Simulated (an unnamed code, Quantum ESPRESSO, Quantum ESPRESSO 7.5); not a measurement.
**Band edges of H-BN-H chair, 1 layer under strain**

How do the band edges of H-BN-H chair, 1 layer move against the vacuum when the sheet is stretched?

Calculated with Quantum ESPRESSO 7.5; plane-wave DFT, PBE, GBRV ultrasoft pseudopotentials (geometry by the unnamed code with PAW datasets; geometry under PBE).

This is a report of a sequence of runs, with most program output left out.

**1. The starting structure**

The cell holds 4 atoms: 2 H, 1 N and 1 B. Its edges and angles: a = 2.557 Å, b = 2.557 Å, c = 17.687 Å, α = 90.0°, β = 90.0°, γ = 120.0°. Vacuum lies along c.

Structure file:

```cif
data_structure
_symmetry_space_group_name_H-M 'P 1'
_symmetry_Int_Tables_number 1
_cell_length_a 2.5575
_cell_length_b 2.5575
_cell_length_c 17.6867
_cell_angle_alpha 90.000
_cell_angle_beta 90.000
_cell_angle_gamma 120.000
_cell_volume 100.19
loop_
_atom_site_label
_atom_site_type_symbol
_atom_site_fract_x
_atom_site_fract_y
_atom_site_fract_z
_atom_site_occupancy
H1 H 0.66667 0.33333 0.42405 1
N2 N 0.66667 0.33333 0.48172 1
B3 B 0.33333 0.66667 0.51093 1
H4 H 0.33333 0.66667 0.57595 1
```

This sheet is a model structure: its symmetry is held, and its stability is not tested here.

**2. Relaxation with the unnamed code**

A relaxation in the unnamed code fixes the structure of this slab for the runs on it.

File input.yaml:

```yaml
crystal:
  lattice:
    - [2.5575, 0.0, 0.0]
    - [-1.27875, 2.2148599702, 0.0]
    - [0.0, 0.0, 17.6866666667]
  atoms:
    - { symbol: H, position: [0.6666666667, 0.3333333333, 0.4240482473] }
    - { symbol: "N", position: [0.6666666667, 0.3333333333, 0.4817188089] }
    - { symbol: B, position: [0.3333333333, 0.6666666667, 0.5109310215] }
    - { symbol: H, position: [0.3333333333, 0.6666666667, 0.5759517527] }
kpoints:
  mp_grid: { grid: [12, 12, 1] }
hamiltonian:
  xc: pbe
scf:
  occupations: { method: fermi_dirac, width: 0.05 }
  convergence: { dr2_threshold: 1.0e-08 }
efield:
  axis: 3
  dipole_correction: true
  ramp_position: 0.97
  ramp_width: 0.04
relax:
  f_tol: 0.01
  cell: { fix: [c, alpha, beta] }
output:
  write_potential: true
  write_density: true
  volumetric_format: npy
```

Command:

```bash
$ dft run input.yaml --threads 2 --pin off --max-ram 4096MiB --backend cpu --events-out ev --progress --plain --runs-dir out
```

Wall time 7 s (2 threads of Arm Neoverse V2, shared host); peak memory 0.34 GiB.

Step by step:

| step | energy less that of the first step (eV) | largest force component (eV/Å) | pressure (GPa) | volume (Å³) |
| --- | --- | --- | --- | --- |
| 1 | 0.0000 | 1.2501 | 2.31 | 100.19 |
| 2 | -0.0391 | 0.3966 | 0.88 | 101.77 |
| 3 | -0.0444 | 0.0331 | 0.07 | 102.71 |
| 4 | -0.0443 | 0.0083 | 0.00 | 102.86 |
| 5* | -0.0478 | 0.0101 | 0.04 | 102.86 |
| 6 | -0.0477 | 0.0023 | 0.00 | 102.95 |
| 7* | -0.0477 | 0.0024 | 0.00 | 102.95 |

Relaxation steps marked * repeat the geometry before them on a plane-wave basis chosen anew for their cell, so energy and pressure can jump there.

| cell as run | before | after | change |
| --- | --- | --- | --- |
| a (Å) | 2.557 | 2.593 | +1.4 % |
| b (Å) | 2.557 | 2.593 | +1.4 % |

The atoms that moved most (Å, along periodic axes as changes of fractional coordinates times the final cell, across vacuum about the mean position):

| atom | dx | dy | dz | length |
| --- | --- | --- | --- | --- |
| H4 | 0.000 | 0.000 | 0.039 | 0.039 |
| H1 | 0.000 | 0.000 | -0.023 | 0.023 |
| B3 | 0.000 | 0.000 | -0.009 | 0.009 |
| N2 | 0.000 | 0.000 | -0.008 | 0.008 |

The relaxed structure:

```cif
data_structure
_symmetry_space_group_name_H-M 'P 1'
_symmetry_Int_Tables_number 1
_cell_length_a 2.5926
_cell_length_b 2.5926
_cell_length_c 17.6867
_cell_angle_alpha 90.000
_cell_angle_beta 90.000
_cell_angle_gamma 120.000
_cell_volume 102.95
loop_
_atom_site_label
_atom_site_type_symbol
_atom_site_fract_x
_atom_site_fract_y
_atom_site_fract_z
_atom_site_occupancy
H1 H 0.66667 0.33333 0.42277 1
N2 N 0.66667 0.33333 0.48126 1
B3 B 0.33333 0.66667 0.51043 1
H4 H 0.33333 0.66667 0.57818 1
```

This step gave:

| Quantity | Value |
| --- | --- |
| free energy | -573.7488 eV |
| Fermi energy | -2.374 eV |
| gap by band count | 2.884 eV |
| symmetry operations | 6 |
| dipole along the normal | -0.1424 e·Å |
| vacuum level at the upper face over a Fermi level inside the gap | 6.760 eV |
| vacuum level at the lower face over a Fermi level inside the gap | 2.334 eV |

**3. Running the series**

Under ESM bc1 levels count from the vacuum, or from the mean of the two vacuum levels where the sheet has a dipole, so band edges at unlike strains can be compared.

Level of this step: plane-wave DFT, PBE, GBRV ultrasoft pseudopotentials (Quantum ESPRESSO 7.5).

File run.py:

```python
import json
import numpy as np
from ase import Atoms
from ase.calculators.espresso import Espresso, EspressoProfile

profile = EspressoProfile(command='mpirun -n 2 pw.x -nk 2', pseudo_dir='../pseudo')
pseudopotentials = {'B': 'b_pbe_v1.4.uspp.F.UPF', 'H': 'h_pbe_v1.4.uspp.F.UPF', 'N': 'n_pbe_v1.2.uspp.F.UPF'}
system = {'ecutwfc': 40, 'ecutrho': 200, 'occupations': 'smearing', 'smearing': 'fd', 'degauss': 0.002}


def calculator(name, kpts, **extra):
    data = dict(control=dict(tprnfor=True, verbosity='high', disk_io='none'),
                system=system | extra,
                electrons=dict(conv_thr=1e-09, mixing_beta=0.4, mixing_mode='plain',
                               electron_maxstep=100))
    return Espresso(profile=profile, directory=name, pseudopotentials=pseudopotentials, kpts=kpts, input_data=data)


def centre(atoms):
    z = atoms.positions[:, 2]
    atoms.positions[:, 2] -= (z.max() + z.min()) / 2  # ESM wants the slab about z = 0
    return atoms

sheet = Atoms(
    ['H', 'N', 'B', 'H'],
    scaled_positions=[
        [0.6666666667, 0.3333333333, 0.4227707128],
        [0.6666666667, 0.3333333333, 0.4812633069],
        [0.3333333333, 0.6666666667, 0.5104327383],
        [0.3333333333, 0.6666666667, 0.5781830724]],
    cell=[
        [2.592583859926, 0.000000000000, 0.000000000000],
        [-1.296291929963, 2.245243484137, 0.000000000000],
        [0.000000000000, 0.000000000000, 17.686666666700]],
    pbc=True)

rows = []
for strain in [-0.03, -0.015, 0.0, 0.015, 0.03]:
    atoms = sheet.copy()
    atoms.set_cell(sheet.cell.array * [[1 + strain], [1 + strain], [1]], scale_atoms=True)
    atoms = centre(atoms)
    atoms.calc = calculator(f's{strain:+.3f}', (18, 18, 1), assume_isolated='esm', esm_bc='bc1', nbnd=9)
    energy = atoms.get_potential_energy()
    levels = np.array([atoms.calc.get_eigenvalues(kpt=i) for i in range(len(atoms.calc.get_ibz_k_points()))])
    top, bottom = levels[:, 4].max(), levels[:, 5].min()
    direct = (levels[:, 5] - levels[:, 4]).min()
    rows.append([strain, energy, top, bottom, direct])
    print(f'strain {strain:+.3f}: E = {energy:.5f} eV, valence top {top:.3f}, conduction bottom {bottom:.3f}, '
          f'gap {bottom - top:.3f}, least direct gap {direct:.3f} eV')

x, energy, top, bottom, direct = np.array(rows).T
area = np.linalg.norm(np.cross(*sheet.cell[:2]))
stiffness = np.polyfit(x, energy, 2)[0] / area * 16.0218  # C11 + C12, heights clamped
print(f'valence and conduction edges move by {np.polyfit(x, top, 1)[0]:.2f} and {np.polyfit(x, bottom, 1)[0]:.2f} eV per unit biaxial strain')
print(f'C11 + C12 with clamped heights: {stiffness:.1f} N/m')
json.dump(dict(rows=rows, stiffness=stiffness), open('result.json', 'w'))
```

Command:

```bash
$ OMP_NUM_THREADS=1 python run.py
```

Read from the output:

| Property | Result |
| --- | --- |
| biaxial stiffness | 212.6 N/m |

Table of band edge from the vacuum level by biaxial strain:

| biaxial strain (%) | valence top (eV) | conduction bottom (eV) |
| --- | --- | --- |
| -3.00 | -5.81 | -3.25 |
| -1.50 | -5.92 | -3.19 |
| 0.00 | -6.02 | -3.14 |
| 1.50 | -6.10 | -3.08 |
| 3.00 | -6.17 | -3.03 |

Gap against biaxial strain:

| biaxial strain (%) | on the mesh (eV) | least direct (eV) |
| --- | --- | --- |
| -3.00 | 2.56 | 2.56 |
| -1.50 | 2.73 | 2.73 |
| 0.00 | 2.88 | 2.88 |
| 1.50 | 3.02 | 3.02 |
| 3.00 | 3.14 | 3.14 |

The energy over the lowest by biaxial strain:

| biaxial strain (%) | energy over the lowest (meV) |
| --- | --- |
| -3.00 | 74.8 |
| -1.50 | 17.9 |
| 0.00 | 0 |
| 1.50 | 16.8 |
| 3.00 | 64.2 |

**4. The script: vdW-DF-cx, GBRV ultrasoft**

Level of this step: plane-wave DFT, vdW-DF-cx, GBRV ultrasoft pseudopotentials made under PBE (Quantum ESPRESSO 7.5). input_dft overrides the functional of the files.

run.py is the input of step 3 with these lines changed:

```diff
@@ -7,3 +7,3 @@
 pseudopotentials = {'B': 'b_pbe_v1.4.uspp.F.UPF', 'H': 'h_pbe_v1.4.uspp.F.UPF', 'N': 'n_pbe_v1.2.uspp.F.UPF'}
-system = {'ecutwfc': 40, 'ecutrho': 200, 'occupations': 'smearing', 'smearing': 'fd', 'degauss': 0.002}
+system = {'ecutwfc': 40, 'ecutrho': 200, 'input_dft': 'vdw-df-cx', 'occupations': 'smearing', 'smearing': 'fd', 'degauss': 0.002}
```

Command:

```bash
$ OMP_NUM_THREADS=1 python run.py
```

Read from the output:

| Item | Value |
| --- | --- |
| biaxial stiffness | 210.8 N/m |

The band edge from the vacuum level by biaxial strain:

| biaxial strain (%) | valence top (eV) | conduction bottom (eV) |
| --- | --- | --- |
| -3.00 | -5.92 | -3.69 |
| -1.50 | -6.03 | -3.64 |
| 0.00 | -6.12 | -3.60 |
| 1.50 | -6.20 | -3.55 |
| 3.00 | -6.27 | -3.51 |

Table of gap by biaxial strain:

| biaxial strain (%) | on the mesh (eV) | least direct (eV) |
| --- | --- | --- |
| -3.00 | 2.23 | 2.23 |
| -1.50 | 2.38 | 2.38 |
| 0.00 | 2.52 | 2.52 |
| 1.50 | 2.66 | 2.66 |
| 3.00 | 2.77 | 2.77 |

Energy over the lowest against biaxial strain:

| biaxial strain (%) | energy over the lowest (meV) |
| --- | --- |
| -3.00 | 52.8 |
| -1.50 | 7.07 |
| 0.00 | 0 |
| 1.50 | 27.4 |
| 3.00 | 85.1 |

**5. A check by hand**

Under equal strain ε in the plane, E = A (C11 + C12) ε². From the points at ±1.5 %: d²E/dε² = (17.89 + 16.76 − 2 × 0.00) meV / 0.015² = 154 eV, and 154/(2 × 5.821 Å²) × 16.02 = 212 N/m.

**6. Outcome**

- C11 + C12, heights clamped, PBE, GBRV ultrasoft: 213 N/m
- gap on the mesh at zero strain, PBE, GBRV ultrasoft: 2.88 eV
- valence top below the mean of the two vacuum levels at zero strain, PBE, GBRV ultrasoft: 6.02 eV
- shift of the valence top per unit biaxial strain, PBE, GBRV ultrasoft: -6.1 eV
- shift of the conduction bottom per unit biaxial strain, PBE, GBRV ultrasoft: 3.6 eV
- C11 + C12, heights clamped, vdW-DF-cx, GBRV ultrasoft (made under PBE): 211 N/m
- gap on the mesh at zero strain, vdW-DF-cx, GBRV ultrasoft (made under PBE): 2.52 eV
- valence top below the mean of the two vacuum levels at zero strain, vdW-DF-cx, GBRV ultrasoft (made under PBE): 6.12 eV
- shift of the valence top per unit biaxial strain, vdW-DF-cx, GBRV ultrasoft (made under PBE): -5.9 eV
- shift of the conduction bottom per unit biaxial strain, vdW-DF-cx, GBRV ultrasoft (made under PBE): 3.1 eV

The sheet's biaxial stiffness comes to 213 N/m and its gap at zero strain to 2.88 eV (PBE, GBRV ultrasoft). From −3 % to +3 % the gap on the mesh goes from 2.56 to 3.14 eV; it is direct at every strain. Heights are clamped under strain, which makes a sheet with several atomic planes too stiff. Semilocal gaps are too small. The sheet carries a dipole, so the two faces have unlike vacuum levels and the zero lies between them.

[Logs are printed without paths, hosts, clocks, repeated set-up lines and the standing remarks that a program may print on its own settings, such as how far it seeks lower states.]

[Hosts, paths, dates, database ids (printed as entryN), source tags and the programs' standing remarks are cut or masked in the printed files.]

[Maps of the electrostatic potential energy from the unnamed code leave out the sawtooth potential of an applied field or a dipole correction, so their vacuum need not be flat; planar profiles and work functions include it.]
